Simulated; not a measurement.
## Phonons of GaSiMo in the AlB2 type

Question: is the lattice of GaSiMo in the AlB2 type stable, and if so, what are its coupling constant and resistivity?

Program: an electronic-structure code. Level of theory: DFT PBEsol, scalar-relativistic, plane waves, PAW; PAW set soft_1. Results are calculated unless marked as measured.

The structure was built from a prototype and need not be the compound's stable phase.

### Step 1. The structure

It takes space group P-6m2 (No. 187, hexagonal). Conventional cell: a = 3.931 Å, b = 3.931 Å, c = 4.127 Å, α = 90.00°, β = 90.00°, γ = 120.00°. Nearest to Mo lie 6 Si at 3.07 Å and 6 Ga at 3.07 Å. Nearest to Ga lie 3 Si at 2.27 Å and 6 Mo at 3.07 Å. Nearest to Si lie 3 Ga at 2.27 Å and 6 Mo at 3.07 Å. Farther neighbours are not listed.

### Step 2. Rough relaxation

Large forces or a large pressure at the start call for a first relaxation with loose thresholds.

File input.yaml:

```yaml
crystal:
  lattice:
    - [3.93079, 0.0, 0.0]
    - [-1.96539, 3.40416, 0.0]
    - [0.0, 0.0, 4.12733]
  atoms:
    - { symbol: Mo, position: [0.0, 0.0, 0.0] }
    - { symbol: Ga, position: [0.33333333, 0.66666667, 0.5] }
    - { symbol: Si, position: [0.66666667, 0.33333333, 0.5] }
kpoints:
  mp_grid: { grid: [6, 6, 6] }
hamiltonian:
  xc: pbesol
  pseudopotentials: { kind: paw, paw: { folder: soft_1 }, xc_functional: pbe }
scf:
  occupations: { method: gaussian, width: 0.1 }
output:
  forces: true
  stress: true
  eigenvalues: true
relax:
  adjacent_minimum: "off"
  f_tol: 0.05
  max_steps: 80
  cell: { stress_tol: 0.5 }
```

Launch:

```bash
> dft run input.yaml --threads 4 --pin off --max-ram 12288MiB --backend cpu --events-out ev --progress --plain --runs-dir out
```

Numbers of over 12 decimals in the logs are rounded to 6 here.

Output:

```text
The last accepted step is kept in <dir> (removed where the run ends without a failure and the disk answers)
Engine: dft, x86_64-unknown-linux-gnu
Pseudopotentials: kind: paw
Pseudopotential: Mo, paw, valence charge 14, recommended cutoff 420 eV (normal), soft_1/Mo.paw
Pseudopotential: Ga, paw, valence charge 13, recommended cutoff 420 eV (normal), soft_1/Ga.paw
Pseudopotential: Si, paw, valence charge 4, recommended cutoff 420 eV (normal), soft_1/Si.paw
Functional definition: PBEsol
  exchange = pbesol_x
  correlation = pbesol_c
Crystal: 3 atoms, lattice volume = 55.228 Å³
Basis set: ecut = 420 eV, 1105 PW (Γ), exchange–correlation on 54×54×60 points (8 copies of the dense FFT grid, shifted against one another)
Bands: 20, of which v1, the nominal top of the filled ones, is band 16 counted from 1 (15 counted from 0)
Symmetry: 12 space group operations
Space group: P-6m2 (ITA 187), of the structure as read, at distance tolerance 3.8e-5 Å
k-points: 28 of 216 (time reversal used)
Non-local potential: Mo, projectors of the file, l = 0: 3, l = 1: 2, l = 2: 2, l = 3: 1
Non-local potential: Ga, projectors of the file, l = 0: 2, l = 1: 2, l = 2: 3, l = 3: 1
Non-local potential: Si, projectors of the file, l = 0: 2, l = 1: 2, l = 2: 1
PAW form: soft (Blöchl's): semilocal exchange-correlation on the pseudo side does not see the compensation charge
PAW frozen core: Mo, regenerated for the run's functional, and the local potential with it (the file was generated under x = pbe(κ = 0.804, μ = 0.219515), c = pbe(β = 0.066725))
PAW frozen core: Ga, regenerated for the run's functional, and the local potential with it (the file was generated under x = pbe(κ = 0.804, μ = 0.219515), c = pbe(β = 0.066725))
PAW frozen core: Si, regenerated for the run's functional, and the local potential with it (the file was generated under x = pbe(κ = 0.804, μ = 0.219515), c = pbe(β = 0.066725))
PAW one-centre angular grid: Mo, 590 points (default); XC on 64 Gauss nodes
PAW one-centre angular grid: Ga, 590 points (default); XC on 64 Gauss nodes
PAW one-centre angular grid: Si, 110 points (default); XC on 64 Gauss nodes
Initial density: superposition of atomic densities (chi_scale 0.1, normalization cell, long waves kept (reshape's long-wave potential 0.00 eV rms))
Initial wavefunctions: pseudopotential atomic-orbital guess
Functional: x = pbesol(κ = 0.804, μ = 0.123457), c = pbesol(β = 0.046)
SCF iter   1: F=—  HF=-9262.212584 eV  |F-HF|=—  |Δ(HF+E_count)|=         —  Δρ=1.22e-1  dr2=1.94e1  ethr=3.10e-3  ⟨swp⟩=6.1  Hψ=2792  notcnv=0
preconditioner: auto → Kerker (q_TF=auto, 2.478 Å⁻¹)  [metal: Δε(μ)=0.056 eV  Ē_g=11.808 eV  σ=0.100 eV  W_gap=0.31  n_scr=20 (ndim 8)  ℏωp=24.0 eV  f_vac=0.000  D(μ)=2.50/eV (n_scr^D=20)]
SCF iter   2: F=—  HF=-9259.131366 eV  |F-HF|=—  |Δ(HF+E_count)|=    3.08e0  Δρ=2.57e-2  dr2=1.98e-1  ethr=3.10e-3  ⟨swp⟩=3.0  Hψ=1449  notcnv=0  defer=3
SCF iter   3: F=—  HF=-9259.107318 eV  |F-HF|=—  |Δ(HF+E_count)|=   2.40e-2  Δρ=1.60e-2  dr2=8.91e-2  ethr=6.38e-4  ⟨swp⟩=2.1  Hψ=1224  notcnv=0  defer=1
SCF iter   4: F=—  HF=-9259.111727 eV  |F-HF|=—  |Δ(HF+E_count)|=   4.41e-3  Δρ=7.02e-3  dr2=2.01e-2  ethr=2.88e-4  ⟨swp⟩=2.0  Hψ=1004  notcnv=0  defer=1
SCF iter   5: F=—  HF=-9259.094075 eV  |F-HF|=—  |Δ(HF+E_count)|=   1.77e-2  Δρ=2.05e-3  dr2=2.10e-3  ethr=6.47e-5  ⟨swp⟩=2.1  Hψ=901  notcnv=0  defer=1
SCF iter   6: F=—  HF=-9259.093262 eV  |F-HF|=—  |Δ(HF+E_count)|=   8.13e-4  Δρ=6.49e-4  dr2=1.49e-4  ethr=6.79e-6  ⟨swp⟩=2.1  Hψ=846  notcnv=0  defer=1
SCF iter   7: F=—  HF=-9259.093213 eV  |F-HF|=—  |Δ(HF+E_count)|=   4.87e-5  Δρ=1.09e-4  dr2=9.74e-6  ethr=4.81e-7  ⟨swp⟩=2.8  Hψ=1054  notcnv=0  defer=1
SCF iter   8: F=—  HF=-9259.093221 eV  |F-HF|=—  |Δ(HF+E_count)|=   7.85e-6  Δρ=3.71e-5  dr2=1.16e-6  ethr=3.14e-8  ⟨swp⟩=2.7  Hψ=888  notcnv=0  defer=1
SCF iter   9: F=-9259.093221 eV  HF=-9259.093221 eV  |F-HF|=4.65e-8  |Δ(HF+E_count)|=   1.16e-7  Δρ=9.22e-6  dr2=8.16e-8  ethr=3.23e-10  ⟨swp⟩=3.2  Hψ=2253  notcnv=0
SCF 1 converged in 9 iterations: F = -9259.093221 eV  dr2 = 8.16e-8
  greatest PAW one-centre occupation: 0.998 electrons in one spin orbital (limit 2), on the Mo atom at site 0 (counted from 0), in its partial waves of l = 0
relax step   1: F+E_penalty+E_count = -9259.09322082 eV  Δ(F+E_penalty+E_count) = +0.000e0 eV  max|allowed force component| = 1.222e-16 eV/Å  Δτ_max = 0.0000 Å  P = -13.375 GPa  Ω = 55.228 Å³  (9 SCF iters, dr2 threshold 1.00e-7 eV, accepted)
Crystal: 3 atoms, lattice volume = 51.863 Å³
Basis set: ecut = 420 eV, 1057 PW (Γ), exchange–correlation on 54×54×60 points (8 copies of the dense FFT grid, shifted against one another)
Initial density: handed on by an earlier stage of this run
Initial wavefunctions: those handed on with the density
iter 1 solved again at ethr=2.10e-4 eV; its pass at ethr=3.10e-3 eV (dr2=6.51e-2 eV) is discarded
SCF iter   1: F=—  HF=-9259.568133 eV  |F-HF|=—  |Δ(HF+E_count)|=         —  Δρ=9.43e-3  dr2=6.36e-2  ethr=2.10e-4  ⟨swp⟩=1.2  Hψ=3355  notcnv=0
preconditioner: auto → Kerker (q_TF=auto, 2.504 Å⁻¹)  [metal: Δε(μ)=0.033 eV  Ē_g=10.958 eV  σ=0.100 eV  W_gap=0.19  n_scr=20 (ndim 8)  ℏωp=24.7 eV  f_vac=0.000  D(μ)=4.30/eV (n_scr^D=58)]
SCF iter   2: F=—  HF=-9259.559567 eV  |F-HF|=—  |Δ(HF+E_count)|=   8.57e-3  Δρ=3.99e-3  dr2=1.47e-2  ethr=2.05e-4  ⟨swp⟩=1.2  Hψ=570  notcnv=0
SCF iter   3: F=—  HF=-9259.557641 eV  |F-HF|=—  |Δ(HF+E_count)|=   1.93e-3  Δρ=1.01e-3  dr2=5.14e-4  ethr=4.75e-5  ⟨swp⟩=2.0  Hψ=679  notcnv=0
SCF iter   4: F=—  HF=-9259.557456 eV  |F-HF|=—  |Δ(HF+E_count)|=   1.84e-4  Δρ=5.69e-4  dr2=1.55e-4  ethr=1.66e-6  ⟨swp⟩=2.5  Hψ=960  notcnv=0
SCF iter   5: F=—  HF=-9259.557404 eV  |F-HF|=—  |Δ(HF+E_count)|=   5.20e-5  Δρ=1.97e-4  dr2=1.79e-5  ethr=4.99e-7  ⟨swp⟩=2.1  Hψ=800  notcnv=0
SCF iter   6: F=—  HF=-9259.557402 eV  |F-HF|=—  |Δ(HF+E_count)|=   2.94e-6  Δρ=4.27e-5  dr2=9.73e-7  ethr=5.76e-8  ⟨swp⟩=2.8  Hψ=1027  notcnv=0
SCF iter   7: F=-9259.557401 eV  HF=-9259.557401 eV  |F-HF|=9.27e-8  |Δ(HF+E_count)|=   1.90e-7  Δρ=1.13e-5  dr2=6.46e-8  ethr=9.68e-10  ⟨swp⟩=6.6  Hψ=2826  notcnv=0
SCF 2 converged in 7 iterations: F = -9259.557401 eV  dr2 = 6.46e-8
relax step   2: F+E_penalty+E_count = -9259.55740126 eV  Δ(F+E_penalty+E_count) = -4.642e-1 eV  max|allowed force component| = 1.264e-16 eV/Å  Δτ_max = 0.0000 Å  P = -10.246 GPa  Ω = 51.863 Å³  energy of the carried Pulay correction = +3.408e-4 eV  (7 SCF iters, dr2 threshold 3.00e-7 eV, accepted)
Crystal: 3 atoms, lattice volume = 49.040 Å³
[...]
relax step   5: F+E_penalty+E_count = -9260.73941053 eV  Δ(F+E_penalty+E_count) = -3.893e-1 eV  max|allowed force component| = 3.084e-17 eV/Å  Δτ_max = 0.0000 Å  P = -2.130 GPa  Ω = 44.992 Å³  energy of the carried Pulay correction = +1.108e-3 eV  (6 SCF iters, dr2 threshold 3.00e-7 eV, accepted)
relax step   6: F+E_penalty+E_count = -9261.09833570 eV  Δ(F+E_penalty+E_count) = -3.589e-1 eV  max|allowed force component| = 1.542e-17 eV/Å  Δτ_max = 0.0000 Å  P = -0.903 GPa  Ω = 43.566 Å³  energy of the carried Pulay correction = +1.281e-3 eV  (6 SCF iters, dr2 threshold 3.00e-7 eV, accepted)
relax step   7: F+E_penalty+E_count = -9261.42254215 eV  Δ(F+E_penalty+E_count) = -3.242e-1 eV  max|allowed force component| = 2.005e-17 eV/Å  Δτ_max = 0.0000 Å  P = +2.400 GPa  Ω = 42.093 Å³  energy of the carried Pulay correction = +1.465e-3 eV  (6 SCF iters, dr2 threshold 3.00e-7 eV, accepted)
relax step   8: F+E_penalty+E_count = -9261.83797641 eV  Δ(F+E_penalty+E_count) = -4.154e-1 eV  max|allowed force component| = 2.159e-17 eV/Å  Δτ_max = 0.0000 Å  P = +4.777 GPa  Ω = 41.274 Å³  energy of the carried Pulay correction = +1.569e-3 eV  (6 SCF iters, dr2 threshold 3.00e-7 eV, accepted)
relax step   9: F+E_penalty+E_count = -9261.86686163 eV  Δ(F+E_penalty+E_count) = -2.889e-2 eV  max|allowed force component| = 3.007e-17 eV/Å  Δτ_max = 0.0000 Å  P = +9.234 GPa  Ω = 41.142 Å³  energy of the carried Pulay correction = +1.586e-3 eV  (6 SCF iters, dr2 threshold 3.00e-7 eV, accepted)
relax step  10: F+E_penalty+E_count = -9261.93180185 eV  Δ(F+E_penalty+E_count) = -6.494e-2 eV  max|allowed force component| = 1.725e-17 eV/Å  Δτ_max = 0.0000 Å  P = +2.724 GPa  Ω = 42.333 Å³  energy of the carried Pulay correction = +1.434e-3 eV  (6 SCF iters, dr2 threshold 3.00e-7 eV, accepted)
relax step  11: F+E_penalty+E_count = -9261.94866348 eV  Δ(F+E_penalty+E_count) = -1.686e-2 eV  max|allowed force component| = 2.390e-17 eV/Å  Δτ_max = 0.0000 Å  P = -0.194 GPa  Ω = 42.753 Å³  energy of the carried Pulay correction = +1.381e-3 eV  (6 SCF iters, dr2 threshold 3.00e-7 eV, accepted)
relax step  12: F+E_penalty+E_count = -9261.93544952 eV  Δ(F+E_penalty+E_count) = +1.321e-2 eV  max|allowed force component| = 1.118e-17 eV/Å  Δτ_max = 0.0000 Å  P = -1.421 GPa  Ω = 42.730 Å³  energy of the carried Pulay correction = +1.384e-3 eV  (6 SCF iters, dr2 threshold 3.00e-7 eV, rejected (line search))
relax step  13: F+E_penalty+E_count = -9261.95601696 eV  Δ(F+E_penalty+E_count) = -7.353e-3 eV  max|allowed force component| = 1.658e-17 eV/Å  Δτ_max = 0.0000 Å  P = +0.073 GPa  Ω = 42.473 Å³  energy of the carried Pulay correction = +1.416e-3 eV  (6 SCF iters, accepted)
Basis set: ecut = 420 eV, 819 PW (Γ), exchange–correlation on 60×60×36 points (8 copies of the dense FFT grid, shifted against one another)
Initial wavefunctions: pseudopotential atomic-orbital guess (no wavefunctions were taken with the density)
iter 1 solved again at ethr=1.41e-7 eV; its pass at ethr=3.10e-3 eV (dr2=4.37e-5 eV) is discarded
SCF iter   1: F=—  HF=-9261.955939 eV  |F-HF|=—  |Δ(HF+E_count)|=         —  Δρ=1.16e-3  dr2=1.61e-5  ethr=1.41e-7  ⟨swp⟩=2.8  Hψ=4045  notcnv=0
preconditioner: auto → none  [insulator: Δε(μ)=0.098 eV  Ē_g=11.773 eV  σ=0.100 eV  W_gap=0.50  n_scr=8 (ndim 8)  ℏωp=27.3 eV  f_vac=0.000  D(μ)=1.80/eV (n_scr^D=8)  ε∞_Penn≈6.4]
SCF iter   2: F=—  HF=-9261.956026 eV  |F-HF|=—  |Δ(HF+E_count)|=   8.67e-5  Δρ=5.84e-4  dr2=5.25e-6  ethr=5.19e-8  ⟨swp⟩=2.0  Hψ=700  notcnv=0
SCF iter   3: F=—  HF=-9261.956061 eV  |F-HF|=—  |Δ(HF+E_count)|=   3.46e-5  Δρ=7.79e-5  dr2=7.34e-7  ethr=1.69e-8  ⟨swp⟩=2.0  Hψ=791  notcnv=0
SCF iter   4: F=—  HF=-9261.956060 eV  |F-HF|=—  |Δ(HF+E_count)|=   3.00e-7  Δρ=1.08e-5  dr2=2.70e-9  ethr=2.37e-9  ⟨swp⟩=2.0  Hψ=878  notcnv=0
iter 5 did not close the SCF: its close was put off for the readings that it lacked (scf_convergence_deferred on its scf_iter line)
SCF iter   5: F=-9261.956060 eV  HF=-9261.956060 eV  |F-HF|=2.55e-10  |Δ(HF+E_count)|=   1.10e-8  Δρ=1.85e-6  dr2=1.89e-10  ethr=8.69e-12  ⟨swp⟩=2.8  Hψ=984  notcnv=0
SCF iter   6: F=-9261.956060 eV  HF=-9261.956060 eV  |F-HF|=3.64e-12  |Δ(HF+E_count)|=  2.73e-10  Δρ=1.52e-7  dr2=8.17e-12  ethr=1.00e-12  ⟨swp⟩=2.0  Hψ=1652  notcnv=0
SCF 14 converged in 6 iterations: F = -9261.956060 eV  dr2 = 8.17e-12
relax step  14: F+E_penalty+E_count = -9261.95606030 eV  Δ(F+E_penalty+E_count) = -4.334e-5 eV  max|allowed force component| = 1.696e-17 eV/Å  Δτ_max = 0.0000 Å  P = +0.118 GPa  Ω = 42.473 Å³  stress off target by 1.98e-1 GPa  SCF on the basis re-selected at this cell (its energy is not comparable with the rows above)  (6 SCF iters)
basis re-selected at this cell: Δ(F+E_penalty+E_count) = -4.334e-5 eV, ΔP = +0.045 GPa vs the last step (what re-selecting the basis moved, of the pressure what is left beyond the Pulay correction that the steps carried, after the strain that the cell walked since its last selection, with what the two solves' SCF thresholds leave and, on support functions, any second-order correction that the steps lacked; it is no measure of the basis error at this ecutwfc). The dense FFT grid was sized anew with the basis: this SCF ran on 30×30×18 points, the steps before it on 27×27×30, so part of this shift can come from that change (see relax.cell in the input reference). [rest of the remark cut]
SCF converged after 6 iterations
Free energy (F): -9261.956060 eV
Harris-Foulkes:  -9261.956060 eV  (|F-HF|=3.64e-12)
Internal energy: -9261.947042 eV  (E = F + TS)
E sigma→0 (E₀):  -9261.951551 eV
Entropy (-TS):   -0.009018 eV (-3.006 meV/atom)
Fermi energy:    16.240788 eV
--- Per-component energies (eV) ---
  E_band       = -41.276538
  E_kinetic    = 580.712042
  E_local      = -2236.189711  (includes V_loc(G=0)·N_el)
  E_nonlocal   = 81.494605
  E_hartree    = 1214.338251
  E_xc         = -296.928568
  E_vxc        = -327.023413  (∫ρ·V_xc dr)
  E_paw        = -5603.851680  (= ΣΔE_a)
  E_vpaw       = -568.946392  (= ΣTr[D̂ρ^β])
  E_aug_tail   = -0.000124  (compensation charges beyond the density's cutoff)
  E_ewald      = -3002.625696
  E_core_change = 1.103840  (= ΣΔE_core)
  E_smearing   = -0.009018  (= −TS)
  E_closure    = -0.000000  (closes the sum)
  Σ components = -9261.956060   (vs F -9261.956060, Δ=0.00e0)
--- Forces (eV/Å), atoms counted from 1 ---
  atom   1  Mo     0.00000000    -0.00000000     0.00000000
  atom   2  Ga    -0.00000000     0.00000000     0.00000000
  atom   3  Si     0.00000000     0.00000000     0.00000000
  max |Σ_I F_I| component: 9.83e-18 eV/Å
--- Stress (GPa, compression-positive) ---
        0.198263       0.000000       0.000000
        0.000000       0.198263       0.000000
        0.000000       0.000000      -0.042349
  P = ⅓ Tr σ = 0.1181 GPa (1.181 kbar)
--- Band table (eV; the first three rows and the last of 28) ---
  k-point 0: bands = [... 12 lower, 12.2624, 12.7433, 16.4277, 16.4277, 17.9231, 17.9231, 20.0280, 20.0280]
  k-point 1: bands = [... 12 lower, 12.9483, 13.5482, 14.7893, 14.7893, 18.8181, 19.4983, 19.4983, 19.7214]
  k-point 2: bands = [... 12 lower, 12.8595, 13.1288, 13.1288, 14.6745, 18.0580, 18.0580, 18.6420, 21.8674]
  k-point 27: bands = [... 12 lower, 12.3858, 13.4387, 15.6132, 16.3048, 16.7900, 16.9350, 17.2200, 22.4993]
--- Relaxed structure (13 steps of the walk, 12 accepted, 1 SCFs on fresh bases) ---
  F+E_penalty+E_count = -9261.95606030 eV   max|allowed force component| = 1.696e-17 eV/Å   (the final SCF, on the basis selected at the relaxed cell)
  cell:  # Å, volume = 42.4729 Å³
    - [4.306339, -3.16255434876824e-6, 0.0]
    - [-2.153167, 3.729400, 0.0]
    - [0.0, 0.0, 2.644631]
  atoms:
    - { symbol: Mo, position: [0, 0, 0.0] }
    - { symbol: Ga, position: [0.333333, 0.666667, 0.5] }
    - { symbol: Si, position: [0.666667, 0.333333, 0.5] }
```

The job ended after 21 s (4 threads of Intel Xeon Platinum 8488C (Sapphire Rapids), shared host; peak memory 0.47 GiB).

Relaxation path:

```csv
step,energy less that of the first step (eV),largest force component (eV/Å),pressure (GPa),volume (Å³)
1,0.0000,0.0000,-13.37,55.23
2,-0.4642,0.0000,-10.25,51.86
3,-0.8756,0.0000,-7.00,49.04
4,-1.2569,0.0000,-3.97,46.71
5,-1.6462,0.0000,-2.13,44.99
6,-2.0051,0.0000,-0.90,43.57
7,-2.3293,0.0000,2.40,42.09
8,-2.7448,0.0000,4.78,41.27
9,-2.7736,0.0000,9.23,41.14
10,-2.8386,0.0000,2.72,42.33
11,-2.8554,0.0000,-0.19,42.75
12,-2.8422,0.0000,-1.42,42.73
13,-2.8628,0.0000,0.07,42.47
14*,-2.8628,0.0000,0.12,42.47
```

Relaxation steps marked * repeat the geometry before them on a plane-wave basis chosen anew for their cell, so energy and pressure can jump there. Relaxation step 12 was tried and not accepted.

The run keeps the 12 symmetry operations that it works with, so distortions that break them were not tested.

```csv
cell as run,before,after,change
a (Å),3.931,4.306,+9.6 %
b (Å),3.931,4.306,+9.6 %
c (Å),4.127,2.645,-35.9 %
volume (Å³/atom),18.41,14.16,-23.1 %
```

The relaxed structure:

```xyz
3
Lattice="4.3063 0.0000 0.0000 -2.1532 3.7294 0.0000 0.0000 0.0000 2.6446" Properties=species:S:1:pos:R:3 pbc="T T T"
Mo    0.0000    0.0000    0.0000
Ga    0.0000    2.4863    1.3223
Si    2.1532    1.2431    1.3223
```

This step gave:

```yaml
pressure: 0.1181 GPa
volume_per_atom: 14.16 Å³/atom
metallic_on_mesh: yes
gap_on_the_k_mesh: 0 eV
```

The largest force is now zero by symmetry and the largest stress component 0.20 GPa.

### Step 3. Relaxing cell and atoms

The structure is brought to rest under this functional.

input.yaml, the sections that differ from step 2:

```yaml
crystal:
  lattice:
    - [4.3063389329, -3.1626e-06, 0.0]
    - [-2.1531667276, 3.7294004945, 0.0]
    - [0.0, 0.0, 2.6446314141]
  atoms:
    - { symbol: Mo, position: [0.0, 0.0, 0.0] }
    - { symbol: Ga, position: [0.3333333333, 0.6666666667, 0.5] }
    - { symbol: Si, position: [0.6666666667, 0.3333333333, 0.5] }
kpoints:
  mp_grid: { grid: [9, 9, 12] }
relax:
  adjacent_minimum: "off"
  f_tol: 0.005
  max_steps: 80
  cell: { stress_tol: 0.05 }
# hamiltonian, scf, output: as in step 2
```

Output:

```text
[the first part of the log is left out]
  E_paw        = -5603.714732  (= ΣΔE_a)
  E_vpaw       = -568.751593  (= ΣTr[D̂ρ^β])
  E_aug_tail   = -0.000103  (compensation charges beyond the density's cutoff)
  E_ewald      = -2994.827543
  E_core_change = 1.103840  (= ΣΔE_core)
  E_smearing   = -0.012287  (= −TS)
  E_closure    = 0.000000  (closes the sum)
  Σ components = -9261.967113   (vs F -9261.967113, Δ=0.00e0)
[...]
--- Stress (GPa, compression-positive) ---
       -0.003195       0.000000       0.000000
        0.000000      -0.003195       0.000000
        0.000000       0.000000      -0.000297
  P = ⅓ Tr σ = -0.0022 GPa (-0.022 kbar)
--- Band table (eV; the first three rows and the last of 84) ---
[...]
--- Relaxed structure (4 steps of the walk, 4 accepted, 1 SCFs on fresh bases) ---
[...]
cell:  # Å, volume = 42.6511 Å³
    - [4.340429, -3.187611755779138e-6, 0.0]
    - [-2.170212, 3.758924, 0.0]
    - [0.0, 0.0, 2.614170]
  atoms:
    - { symbol: Mo, position: [0, 0, 0.0] }
    - { symbol: Ga, position: [0.333333, 0.666667, 0.5] }
    - { symbol: Si, position: [0.666667, 0.333333, 0.5] }
```

Wall time 12 s (4 threads); peak memory 0.51 GiB; 45 s of CPU time.

Step by step:

```csv
step,energy less that of the first step (eV),largest force component (eV/Å),pressure (GPa),volume (Å³)
1,0.0000,0.0000,0.29,42.47
2,-0.0096,0.0000,0.71,42.48
3,-0.0099,0.0000,-0.27,42.72
4,-0.0099,0.0000,0.00,42.65
5,-0.0100,0.0000,0.00,42.65
```

The log counts 1 steps on a newly chosen plane-wave basis, not all of them marked here; energy and pressure can jump at such steps.

```csv
"conventional cell, symmetrised",before,after,change
a (Å),4.306,4.340,+0.8 %
b (Å),4.306,4.340,+0.8 %
c (Å),2.645,2.614,-1.2 %
volume (Å³/atom),14.16,14.22,+0.4 %
```

Final coordinates:

```cif
data_structure
_symmetry_space_group_name_H-M 'P 1'
_symmetry_Int_Tables_number 1
_cell_length_a 4.3404
_cell_length_b 4.3404
_cell_length_c 2.6142
_cell_angle_alpha 90.000
_cell_angle_beta 90.000
_cell_angle_gamma 120.000
_cell_volume 42.65
loop_
_atom_site_label
_atom_site_type_symbol
_atom_site_fract_x
_atom_site_fract_y
_atom_site_fract_z
_atom_site_occupancy
Mo1 Mo 0.00000 0.00000 0.00000 1
Ga2 Ga 0.33333 0.66667 0.50000 1
Si3 Si 0.66667 0.33333 0.50000 1
```

Numbers from this step:

```
pressure        : -0.002229 GPa
volume per atom : 14.22 Å³/atom
```

The largest force is now zero by symmetry and the largest stress component 0.0032 GPa.

[end of part 1 of 2]

[Logs are printed without paths, hosts, clocks, repeated set-up lines and the standing remarks that a program may print on its own settings, such as how far it seeks lower states.]

[Hosts, paths, dates, database ids (printed as entryN), source tags and the programs' standing remarks are cut or masked in the printed files.]
